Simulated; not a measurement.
# Simulated STM of Ir(100)-p(2x2)-Fe surface alloy

Aim: Tersoff-Hamann images and vacuum spectra of Ir(100)-p(2x2)-Fe surface alloy.

Main program and level: unnamed code; plane-wave DFT, PBE, built-in PAW, in the first sound run; inputs show where later runs differ.

### Step 1. Set-up

The cell holds 16 atoms: 15 Ir and 1 Fe. Its edges and angles: a = 5.431 Å, b = 5.431 Å, c = 23.060 Å, α = 90.0°, β = 90.0°, γ = 90.0°. Vacuum lies along c.

### Step 2. Relaxing the slab

The structure is relaxed first, because levels and dipoles at a surface follow the positions of the outer atoms.

Input file input.yaml:

```yaml
crystal:
  lattice:
    - [5.4305800795, 0.0, 0.0]
    - [0.0, 5.4305800795, 0.0]
    - [0.0, 0.0, 23.06]
  atoms:
    - { symbol: Ir, position: [0.25, 0.25, 0.3686036427] }
    - { symbol: Ir, position: [0.25, 0.75, 0.3686036427] }
    - { symbol: Ir, position: [0.75, 0.25, 0.3686036427] }
    - { symbol: Ir, position: [0.75, 0.75, 0.3686036427] }
    - { symbol: Ir, position: [0.0, 0.0, 0.4518647008] }
    - { symbol: Ir, position: [0.0, 0.5, 0.4518647008] }
    - { symbol: Ir, position: [0.5, 0.0, 0.4518647008] }
    - { symbol: Ir, position: [0.5, 0.5, 0.4518647008] }
    - { symbol: Ir, position: [0.25, 0.25, 0.5351257589] }
    - { symbol: Ir, position: [0.25, 0.75, 0.5351257589] }
    - { symbol: Ir, position: [0.75, 0.25, 0.5351257589] }
    - { symbol: Ir, position: [0.75, 0.75, 0.5351257589] }
    - { symbol: Ir, position: [0.0, 0.0, 0.618386817] }
    - { symbol: Ir, position: [0.0, 0.5, 0.618386817] }
    - { symbol: Ir, position: [0.5, 0.0, 0.618386817] }
    - { symbol: Fe, position: [0.5, 0.5, 0.6313963573], spin: 3.0 }
magnetization:
  spin_polarized: true
kpoints:
  mp_grid: { grid: [5, 5, 1] }
hamiltonian:
  xc: pbe
scf:
  occupations: { method: fermi_dirac, width: 0.1 }
  convergence: { dr2_threshold: 1.0e-08 }
efield:
  axis: 3
  dipole_correction: true
  ramp_position: 0.97
  ramp_width: 0.06
relax:
  f_tol: 0.015
  max_steps: 90
  constraints: [{ sites: [0, 1, 2, 3, 4, 5, 6, 7] }]
output:
  write_potential: true
  write_density: true
  volumetric_format: npy
```

Command:

```
$ dft run input.yaml --threads 4 --pin off --max-ram 12288MiB --backend cpu --events-out ev --progress --plain --runs-dir out
```

Numbers of over 12 decimals in the logs are rounded to 6 here.

The log of the run:

```text
Engine: dft, x86_64-unknown-linux-gnu
Pseudopotentials: kind: paw
Pseudopotential: Ir, paw, valence charge 17, recommended cutoff 420 eV (normal), Ir.paw
Pseudopotential: Fe, paw, valence charge 16, recommended cutoff 420 eV (normal), Fe.paw
Functional definition: PBE
  parameter kappa = 0.804
  parameter beta = 0.066725
  exchange = pbe_x(kappa = kappa, mu = beta*pi^2/3)
  correlation = pbe_c(beta = beta)
Crystal: 16 atoms, lattice volume = 680.067 Å³
Basis set: ecut = 420 eV, 13281 PW (Γ), exchange–correlation on 80×80×320 points (8 copies of the dense FFT grid, shifted against one another)
Bands: 165, of which v1, the nominal top of the filled ones, is band 136 counted from 1 (135 counted from 0)
Symmetry: 8 space group operations
k-points: 6 of 25
Non-local potential: Ir, projectors of the file, l = 0: 3, l = 1: 2, l = 2: 2, l = 3: 1
Non-local potential: Fe, projectors of the file, l = 0: 3, l = 1: 2, l = 2: 3, l = 3: 1
PAW form: soft (Blöchl's): semilocal exchange-correlation on the pseudo side does not see the compensation charge
PAW one-centre angular grid: Ir, 590 points (default); XC on 64 Gauss nodes
PAW one-centre angular grid: Fe, 590 points (default); XC on 64 Gauss nodes
Initial density: superposition of atomic densities (neutral atoms: chi_scale 0, normalization atom)
Starting moments: Σ|m| = 3 μB on 1 of 16 sites
Initial wavefunctions: pseudopotential atomic-orbital guess
Functional: x = pbe(κ = 0.804, μ = 0.219515), c = pbe(β = 0.066725)
SCF iter   1: F=—  HF=-183501.534702 eV  |F-HF|=—  |Δ(HF+E_count)|=         —  Δρ=1.84e-2 (↑1.52e-2 ↓1.84e-2)  dr2=9.36e0  dr2_m=4.73e-1  M=3.512 μB ∫|m|=3.757 μB  β_m=1.00  ethr=3.10e-3  p=-0.000 e·Å  D=-1.07e-6 V/Å  ΔV_dip=0.00 eV  dr2_dipole=1.08e-2  V_vac-E_F(+/−)=6.65/6.65 eV  ⟨swp⟩=10.1  Hψ=8740  notcnv=0  defer=25
Mixer restart at iter 1: flushing history
efield: sawtooth ramp at fractional position 0.9700 (set: `efield.ramp_position`, or a place that a band, a saddle search or an elastic batch's reference lends), width 0.0600; the density the first Hamiltonian is built on has a dipole p = -0.000 e·Å; the dipole correction subtracts the counter field D = -1.07e-6 V/Å, which shifts the + side's vacuum level by +0.00 eV against the − side's; the planar-averaged density in the ramp window peaks in size at 3.7e-6 e/Å³
preconditioner: auto → LDOS  [metal: Δε(μ)=0.038 eV  Ē_g=6.118 eV  σ=0.100 eV  W_gap=0.09  n_scr=140 (ndim 8)  ℏωp=17.0 eV  f_vac=0.586  D(μ)=18.89/eV (n_scr^D=120)]
spin=Collinear: LDOS preconditioning applied to the charge; magnetization (m = ρ↑ − ρ↓) channel mixes plain (no charge-response kernel on spin).
SCF iter   2: F=—  HF=-183499.982598 eV  |F-HF|=—  |Δ(HF+E_count)|=    1.55e0  Δρ=8.74e-3 (↑8.11e-3 ↓8.74e-3)  dr2=2.41e0  dr2_m=5.58e-3  M=3.585 μB ∫|m|=3.931 μB  β_m=0.39  ethr=3.10e-3  p=0.018 e·Å  D=4.73e-3 V/Å  ΔV_dip=-0.11 eV  dr2_dipole=8.06e-3  V_vac-E_F(+/−)=6.15/6.26 eV  ⟨swp⟩=2.8  Hψ=3505  notcnv=0  defer=72
density mixer auto → msr1: a metal under ldos (density of states about μ 2.24 of a free-electron gas's, 140 screened modes)
SCF iter   3: F=—  HF=-183499.638127 eV  |F-HF|=—  |Δ(HF+E_count)|=   3.44e-1  Δρ=5.76e-3 (↑5.76e-3 ↓3.29e-3)  dr2=4.62e-1  dr2_m=3.92e-2  M=3.656 μB ∫|m|=4.049 μB  β_m=0.64  ethr=8.91e-4  p=0.038 e·Å  D=1.01e-2 V/Å  ΔV_dip=-0.23 eV  dr2_dipole=8.32e-3  V_vac-E_F(+/−)=5.68/5.91 eV  ⟨swp⟩=2.6  Hψ=3039  notcnv=0  defer=72
SCF iter   4: F=—  HF=-183499.682244 eV  |F-HF|=—  |Δ(HF+E_count)|=   4.41e-2  Δρ=1.48e-3 (↑1.48e-3 ↓1.12e-3)  dr2=3.73e-2  dr2_m=6.34e-3  M=3.691 μB ∫|m|=4.070 μB  β_m=0.59  ethr=1.70e-4  p=0.054 e·Å  D=1.44e-2 V/Å  ΔV_dip=-0.33 eV  dr2_dipole=2.04e-6  V_vac-E_F(+/−)=5.30/5.63 eV  ⟨swp⟩=2.0  Hψ=3684  notcnv=0  defer=72
SCF iter   5: F=—  HF=-183499.681880 eV  |F-HF|=—  |Δ(HF+E_count)|=         —  Δρ=1.00e-3 (↑5.23e-4 ↓1.00e-3)  dr2=6.31e-3  dr2_m=3.05e-3  M=3.670 μB ∫|m|=4.035 μB  β_m=0.59  ethr=1.38e-5  p=0.055 e·Å  D=1.47e-2 V/Å  ΔV_dip=-0.34 eV  dr2_dipole=3.92e-4  V_vac-E_F(+/−)=5.26/5.60 eV  ⟨swp⟩=3.0  Hψ=4041  notcnv=0  defer=72
SCF iter   6: F=—  HF=-183499.681818 eV  |F-HF|=—  |Δ(HF+E_count)|=   6.13e-5  Δρ=1.72e-4 (↑1.59e-4 ↓1.72e-4)  dr2=1.38e-3  dr2_m=6.00e-5  M=3.686 μB ∫|m|=4.044 μB  β_m=0.66  ethr=2.33e-6  p=0.054 e·Å  D=1.44e-2 V/Å  ΔV_dip=-0.33 eV  dr2_dipole=8.57e-5  V_vac-E_F(+/−)=5.25/5.58 eV  ⟨swp⟩=2.3  Hψ=3317  notcnv=0  defer=72
SCF iter   7: F=—  HF=-183499.682035 eV  |F-HF|=—  |Δ(HF+E_count)|=   2.17e-4  Δρ=1.34e-4 (↑8.27e-5 ↓1.34e-4)  dr2=5.00e-4  dr2_m=3.56e-5  M=3.693 μB ∫|m|=4.049 μB  β_m=0.65  ethr=5.08e-7  p=0.054 e·Å  D=1.45e-2 V/Å  ΔV_dip=-0.33 eV  dr2_dipole=1.78e-5  V_vac-E_F(+/−)=5.22/5.56 eV  ⟨swp⟩=2.2  Hψ=2902  notcnv=0  defer=72
SCF iter   8: F=—  HF=-183499.682043 eV  |F-HF|=—  |Δ(HF+E_count)|=   8.27e-6  Δρ=5.09e-5 (↑3.91e-5 ↓5.09e-5)  dr2=1.02e-4  dr2_m=5.86e-6  M=3.700 μB ∫|m|=4.054 μB  β_m=0.58  ethr=1.85e-7  p=0.054 e·Å  D=1.45e-2 V/Å  ΔV_dip=-0.33 eV  dr2_dipole=6.32e-7  V_vac-E_F(+/−)=5.21/5.54 eV  ⟨swp⟩=2.3  Hψ=2993  notcnv=0  defer=72
SCF iter   9: F=—  HF=-183499.682036 eV  |F-HF|=—  |Δ(HF+E_count)|=   7.28e-6  Δρ=1.98e-5 (↑1.64e-5 ↓1.98e-5)  dr2=1.07e-5  dr2_m=1.30e-6  M=3.705 μB ∫|m|=4.057 μB  β_m=0.66  ethr=3.76e-8  p=0.054 e·Å  D=1.44e-2 V/Å  ΔV_dip=-0.33 eV  dr2_dipole=1.35e-6  V_vac-E_F(+/−)=5.20/5.53 eV  ⟨swp⟩=2.9  Hψ=3387  notcnv=0  defer=72
SCF iter  10: F=—  HF=-183499.682044 eV  |F-HF|=—  |Δ(HF+E_count)|=   7.91e-6  Δρ=8.40e-6 (↑7.77e-6 ↓8.40e-6)  dr2=6.87e-7  dr2_m=3.07e-7  M=3.707 μB ∫|m|=4.059 μB  β_m=0.73  ethr=3.94e-9  p=0.054 e·Å  D=1.44e-2 V/Å  ΔV_dip=-0.33 eV  dr2_dipole=5.79e-8  V_vac-E_F(+/−)=5.20/5.53 eV  ⟨swp⟩=2.1  Hψ=3147  notcnv=0  defer=72
SCF iter  11: F=—  HF=-183499.682045 eV  |F-HF|=—  |Δ(HF+E_count)|=   1.21e-6  Δρ=4.46e-6 (↑3.69e-6 ↓4.46e-6)  dr2=1.20e-7  dr2_m=9.21e-8  M=3.709 μB ∫|m|=4.060 μB  β_m=0.86  ethr=2.54e-10  p=0.054 e·Å  D=1.44e-2 V/Å  ΔV_dip=-0.33 eV  dr2_dipole=4.72e-9  V_vac-E_F(+/−)=5.20/5.53 eV  ⟨swp⟩=3.5  Hψ=4461  notcnv=0  defer=72
SCF iter  12: F=—  HF=-183499.682045 eV  |F-HF|=—  |Δ(HF+E_count)|=   2.09e-7  Δρ=2.33e-6 (↑2.33e-6 ↓2.27e-6)  dr2=8.59e-8  dr2_m=2.47e-8  M=3.709 μB ∫|m|=4.060 μB  β_m=0.83  ethr=4.41e-11  p=0.054 e·Å  D=1.44e-2 V/Å  ΔV_dip=-0.33 eV  dr2_dipole=2.14e-10  V_vac-E_F(+/−)=5.20/5.53 eV  ⟨swp⟩=2.8  Hψ=4346  notcnv=0  defer=72
[...]
SCF iter   5: F=—  HF=-183500.018763 eV  |F-HF|=—  |Δ(HF+E_count)|=   3.48e-8  Δρ=5.07e-6 (↑5.07e-6 ↓3.70e-6)  dr2=4.84e-7  dr2_m=4.71e-8  M=3.513 μB ∫|m|=3.973 μB  β_m=0.74  ethr=2.09e-9  p=0.042 e·Å  D=1.13e-2 V/Å  ΔV_dip=-0.26 eV  dr2_dipole=3.31e-8  V_vac-E_F(+/−)=5.30/5.56 eV  ⟨swp⟩=2.2  Hψ=3466  notcnv=0  defer=69
SCF iter   6: F=—  HF=-183500.018764 eV  |F-HF|=—  |Δ(HF+E_count)|=   5.14e-7  Δρ=2.91e-6 (↑2.91e-6 ↓2.03e-6)  dr2=1.81e-7  dr2_m=1.41e-8  M=3.513 μB ∫|m|=3.973 μB  β_m=0.62  ethr=1.79e-10  p=0.042 e·Å  D=1.13e-2 V/Å  ΔV_dip=-0.26 eV  dr2_dipole=1.11e-8  V_vac-E_F(+/−)=5.30/5.56 eV  ⟨swp⟩=3.0  Hψ=4458  notcnv=0  defer=69
SCF iter   7: F=—  HF=-183500.018764 eV  |F-HF|=—  |Δ(HF+E_count)|=   1.51e-8  Δρ=1.81e-6 (↑1.81e-6 ↓9.33e-7)  dr2=2.05e-8  dr2_m=9.25e-9  M=3.513 μB ∫|m|=3.973 μB  β_m=0.60  ethr=6.67e-11  p=0.042 e·Å  D=1.13e-2 V/Å  ΔV_dip=-0.26 eV  dr2_dipole=2.17e-9  V_vac-E_F(+/−)=5.30/5.56 eV  ⟨swp⟩=2.0  Hψ=3067  notcnv=0  defer=69
SCF iter   8: F=—  HF=-183500.018764 eV  |F-HF|=—  |Δ(HF+E_count)|=   2.16e-8  Δρ=1.10e-6 (↑1.10e-6 ↓7.26e-7)  dr2=5.30e-9  dr2_m=4.47e-9  M=3.513 μB ∫|m|=3.973 μB  β_m=0.72  ethr=7.57e-12  p=0.042 e·Å  D=1.13e-2 V/Å  ΔV_dip=-0.26 eV  dr2_dipole=4.24e-10  V_vac-E_F(+/−)=5.30/5.56 eV  ⟨swp⟩=2.5  Hψ=3152  notcnv=0  defer=69
SCF iter   9: F=—  HF=-183500.018764 eV  |F-HF|=—  |Δ(HF+E_count)|=   1.58e-8  Δρ=1.03e-6 (↑3.17e-7 ↓1.03e-6)  dr2=1.40e-8  dr2_m=2.23e-9  M=3.513 μB ∫|m|=3.973 μB  β_m=0.75  ethr=1.96e-12  p=0.042 e·Å  D=1.13e-2 V/Å  ΔV_dip=-0.26 eV  dr2_dipole=1.82e-9  V_vac-E_F(+/−)=5.30/5.56 eV  ⟨swp⟩=2.9  Hψ=4157  notcnv=0  defer=69
SCF iter  10: F=—  HF=-183500.018764 eV  |F-HF|=—  |Δ(HF+E_count)|=   4.13e-9  Δρ=3.76e-7 (↑3.76e-7 ↓1.91e-7)  dr2=1.20e-9  dr2_m=3.91e-10  M=3.513 μB ∫|m|=3.973 μB  β_m=0.61  ethr=1.96e-12  p=0.042 e·Å  D=1.13e-2 V/Å  ΔV_dip=-0.26 eV  dr2_dipole=1.18e-10  V_vac-E_F(+/−)=5.30/5.56 eV  ⟨swp⟩=2.4  Hψ=3597  notcnv=0  defer=69
SCF iter  11: F=-183500.018764 eV  HF=-183500.018764 eV  |F-HF|=0.00e0  |Δ(HF+E_count)|=   2.12e-9  Δρ=1.04e-7 (↑1.04e-7 ↓7.49e-8)  dr2=2.09e-11  dr2_m=4.41e-11  M=3.513 μB ∫|m|=3.973 μB  ethr=1.00e-12  p=0.042 e·Å  D=1.13e-2 V/Å  ΔV_dip=-0.26 eV  dr2_dipole=1.26e-13  V_vac-E_F(+/−)=5.30/5.56 eV  ⟨swp⟩=6.0  Hψ=11347  notcnv=0
SCF 5 converged in 11 iterations: F = -183500.018764 eV  dr2 = 2.09e-11
relax step   5: F+E_penalty+E_count = -183500.01876373 eV  Δ(F+E_penalty+E_count) = -1.102e-4 eV  max|allowed force component| = 1.214e-2 eV/Å  Δτ_max = 0.0058 Å  (11 SCF iters, accepted)
NSCF: frozen V_eff on 6 k-points
the band table was solved once a step of the walk had ended and its energy, with any forces and stress, was formed, with the checks that follow a solve (8755 applications of the Hamiltonian). They found nothing against the state; the energy, forces and stress were not computed again (output.eigenvalues in the input reference)
WARN: The output density's exchange-correlation potential varies sharply where the density is thin. Do not read a vacuum level from v_tot or v_xc, or from such a field of the output density. On a cell that repeats whose density bears no net charge and no dipole along the vacuum's axis use v_es (v_loc + v_h of the components); under efield.dipole_correction with no amplitude use v_es + v_field, which holds any externa [...]
SCF converged after 11 iterations
Magnetization: 3.5126 μB (137.2563 up, 133.7437 down)
Absolute magnetization: 3.9843 μB (∫|ρ↑−ρ↓|, with the PAW one-centre terms)
Spin contamination: 1.0525 ħ² per cell (⟨S²⟩ above its minimum at these occupations)
Per-site moments (μB) at R_I (Å): [(0.055667, 1.120057), (0.055667, 1.120057), (0.055667, 1.120057), (0.055667, 1.120057), (-0.067549, 1.120057), (0.00529799, 1.120057), (0.00529799, 1.120057), (0.0072718, 1.120057), (0.025856, 1.095657), (0.025856, 1.095657), (0.025856, 1.095657), (0.025856, 1.095657), (0.024594, 1.099932), (0.086800, 1.095657), (0.086800, 1.095657), (2.969800, 1.098966)]
Free energy (F): -183500.018764 eV
Harris-Foulkes:  -183500.018764 eV  (|F-HF|=0.00e0)
Internal energy: -183499.319728 eV  (E = F + TS)
E sigma→0 (E₀):  -183499.669246 eV
Entropy (-TS):   -0.699035 eV (-43.690 meV/atom)
Fermi energy:    4.702882 eV
Dipole field:    D = 0.011287 V/Å  (p = 0.042421 e·Å, saw-weighted, corrected)
Work function:   Φ+ = 5.2992 eV   Φ− = 5.5595 eV
Levels:          The Fermi level and band energies are counted from a zero that moves with the ramp; work functions are not
--- Per-component energies (eV) ---
  E_band       = -6924.465241
  E_kinetic    = 9665.281372
  E_local      = -411695.050632  (includes V_loc(G=0)·N_el)
  E_nonlocal   = 1321.344577
  E_hartree    = 201096.233477
  E_xc         = -4117.937986
  E_vxc        = -4626.364662  (∫ρ·V_xc dr)
  E_paw        = -139720.874873  (= ΣΔE_a)
  E_vpaw       = -3782.619072  (= ΣTr[D̂ρ^β])
  E_aug_tail   = 0.001686  (compensation charges beyond the density's cutoff)
  E_efield     = 0.000239  (sawtooth field / dipole correction)
  E_vefield    = 0.474660  (∫n·V_field dr)
  E_ewald      = 159951.682411
  E_smearing   = -0.699035  (= −TS)
  E_closure    = -0.000000  (closes the sum)
  Σ components = -183500.018764   (vs F -183500.018764, Δ=0.00e0)
--- Forces (eV/Å), atoms counted from 1 ---
  atom   1  Ir    -0.01311337    -0.01311337     0.66014257
  atom   2  Ir    -0.01311337     0.01311337     0.66014257
  atom   3  Ir     0.01311337    -0.01311337     0.66014257
  atom   4  Ir     0.01311337     0.01311337     0.66014257
  atom   5  Ir     0.00000000     0.00000000    -1.01835632
  atom   6  Ir     0.00000000     0.00000000    -0.56457262
  atom   7  Ir     0.00000000     0.00000000    -0.56457262
  atom   8  Ir    -0.00000000     0.00000000    -0.53333749
  atom   9  Ir     0.00208497     0.00208497     0.00375811
  atom  10  Ir     0.00208497    -0.00208497     0.00375811
  atom  11  Ir    -0.00208497     0.00208497     0.00375811
  atom  12  Ir    -0.00208497    -0.00208497     0.00375811
  atom  13  Ir    -0.00000000     0.00000000     0.01214328
  atom  14  Ir     0.00000000     0.00000000     0.00872798
  atom  15  Ir    -0.00000000     0.00000000     0.00872798
  atom  16  Fe     0.00000000     0.00000000    -0.00435620
  max |Σ_I F_I| component: 6.70e-6 eV/Å
--- Band table (eV; the first three rows and the last of 12) ---
  k-point 0 ↑: bands = [... 132 lower, 4.8096, 4.8096, 4.9397, 5.1181, 5.1739, 5.3180, 5.3387, 5.3387, ... 25 higher]
  k-point 1 ↑: bands = [... 132 lower, 4.6974, 4.7083, 4.7998, 4.9321, 5.0044, 5.0416, 5.1005, 5.2705, ... 25 higher]
  k-point 2 ↑: bands = [... 132 lower, 4.3372, 4.4393, 4.4518, 4.5438, 4.6724, 4.7051, 4.8845, 4.9402, ... 25 higher]
  k-point 5 ↓: bands = [... 132 lower, 3.9794, 4.1198, 4.1574, 4.3028, 4.5593, 4.5784, 4.6304, 4.8397, ... 25 higher]
--- Relaxed structure (5 steps of the walk, 5 accepted, 0 SCFs on fresh bases) ---
  F+E_penalty+E_count = -183500.01876373 eV   max|allowed force component| = 1.214e-2 eV/Å
  atoms:
    - { symbol: Ir, position: [0.25, 0.25, 0.3686036427] }
    - { symbol: Ir, position: [0.25, 0.750000, 0.3686036427] }
    - { symbol: Ir, position: [0.750000, 0.25, 0.3686036427] }
    - { symbol: Ir, position: [0.750000, 0.750000, 0.3686036427] }
    - { symbol: Ir, position: [0.0, 0.0, 0.4518647008] }
    - { symbol: Ir, position: [0.0, 0.5, 0.4518647008] }
    - { symbol: Ir, position: [0.5, 0.0, 0.4518647008] }
    - { symbol: Ir, position: [0.5, 0.5, 0.4518647008] }
    - { symbol: Ir, position: [0.251086, 0.251086, 0.537297] }
    - { symbol: Ir, position: [0.251086, 0.748914, 0.537297] }
    - { symbol: Ir, position: [0.748914, 0.251086, 0.537297] }
    - { symbol: Ir, position: [0.748914, 0.748914, 0.537297] }
    - { symbol: Ir, position: [0, 0.0, 0.617161] }
    - { symbol: Ir, position: [0, 0.5, 0.616888] }
    - { symbol: Ir, position: [0.5, 0.0, 0.616888] }
    - { symbol: Fe, position: [0.5, 0.5, 0.617766] }
```

The job ended after 2.7 min (4 threads of AMD EPYC 9R14 (Zen 4), shared host; peak memory 2.7 GiB; 10 min of CPU time).

The steps of the relaxation:

| step | energy less that of the first step (eV) | largest force component (eV/Å) |
| --- | --- | --- |
| 1 | 0.0000 | 1.0940 |
| 2 | -0.2869 | 0.5740 |
| 3 | -0.3251 | 0.3704 |
| 4 | -0.3366 | 0.0263 |
| 5 | -0.3367 | 0.0121 |

Forces are held to the 8 operations that the run works with; a distortion that breaks them can't arise in this run.

The atoms that moved most (Å):

| atom | dx | dy | dz | length |
| --- | --- | --- | --- | --- |
| Fe16 | 0.000 | 0.000 | -0.314 | 0.314 |
| Ir10 | 0.006 | -0.006 | 0.050 | 0.051 |
| Ir9 | 0.006 | 0.006 | 0.050 | 0.051 |
| Ir11 | -0.006 | 0.006 | 0.050 | 0.051 |
| Ir12 | -0.006 | -0.006 | 0.050 | 0.051 |
| Ir14 | 0.000 | 0.000 | -0.035 | 0.035 |
| Ir15 | 0.000 | 0.000 | -0.035 | 0.035 |
| Ir13 | 0.000 | 0.000 | -0.028 | 0.028 |

This step gave:

```
energy at zero smearing        : -183499.6692 eV
total moment                   : 3.513 μB
work function, upper face      : 5.299 eV
work function, lower face      : 5.560 eV
dipole along the normal        : 0.04242 e·Å
step between the vacuum levels : -0.2603 eV
```

Site moment by atom:

| atom | site moment (μB) |
| --- | --- |
| Ir1 | 0.06 |
| Ir2 | 0.06 |
| Ir3 | 0.06 |
| Ir4 | 0.06 |
| Ir5 | -0.07 |
| Ir6 | 0.01 |
| Ir7 | 0.01 |
| Ir8 | 0.01 |
| Ir9 | 0.03 |
| Ir10 | 0.03 |
| Ir11 | 0.03 |
| Ir12 | 0.03 |
| Ir13 | 0.02 |
| Ir14 | 0.09 |
| Ir15 | 0.09 |
| Fe16 | 2.97 |

The relaxation took 5 steps and lowered the energy by 0.34 eV; the largest force on the free atoms ends at 0.012 eV/Å.

The work function of the upper face is 5.30 eV.

(Continued in part 2 of 3.)

[Logs are printed without paths, hosts, clocks, repeated set-up lines and the standing remarks that a program may print on its own settings, such as how far it seeks lower states.]

[Hosts, paths, dates, database ids (printed as entryN), source tags and the programs' standing remarks are cut or masked in the printed files.]
